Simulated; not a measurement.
Records of electronic-structure calculations.

```xyz
5
Lattice="2.680 0.000 0.000 -1.340 2.321 0.000 0.000 0.000 41.351" Properties=species:S:1:pos:R:3 subject="Ir-Rh-Rh-Rh-Ir stack of (111) layers: Migdal–Eliashberg transition temperature" method="DFT PBE, scalar-relativistic, plane waves, PAW; PAW set soft_1" program="unnamed code" settings_of_one_run="cutoff 420 eV, 9×9×1 k-mesh, Methfessel-Paxton occupations, smearing width 0.2 eV, 18×18×1 scattering mesh, 3×3×1 q-mesh, PAW set soft 1" cost="6 runs, 34 min in all on 4 threads of Arm Neoverse V2, shared host (the runs of this entry)" notes="Values taken over the cell’s volume include its vacuum. The program’s warnings: symmetry narrowed by fft grid. The resistivity is not converged: the component that moves most changes by 14 % between the two finest meshes at 300 K. No spin–orbit coupling, which matters for Ir. The structure is a hand-built model. By the run’s own test λ is not converged in the fine mesh: it moves by 5 % between the two finest. The run’s transport test calls it not converged in the mesh; ρ(300 K) moves by 14 % in the component that moves most. These meshes are coarse. μ* is a typed number, phonons are harmonic, and spin fluctuations are left out; at μ* = 0.13 McMillan’s formula turns 1 % in λ into about 9.3 % in Tc." meshes="q 3×3×1, k 9×9×1, scattering 18×18×1" coupling_constant_lambda="0.368" log_mean_phonon_energy_omega_log="18.3 meV" allen_dynes_tc_at_mu_star_0p1="0.54 K" allen_dynes_tc_at_mu_star_0p13="0.193 K" anisotropic_eliashberg_tc_at_mu_star_0p1="0.569 K" anisotropic_eliashberg_tc_at_mu_star_0p13="0.223 K"
Ir    0.000    0.000    5.462
Rh    0.000    1.547    7.662
Rh    1.340    0.774    9.888
Rh    0.000    0.000   12.114
Ir    0.000    1.547   14.314
```

[Logs are printed without paths, hosts, clocks, repeated set-up lines and the standing remarks that a program may print on its own settings, such as how far it seeks lower states.]

[Hosts, paths, dates, database ids (printed as entryN), source tags and the programs' standing remarks are cut or masked in the printed files.]
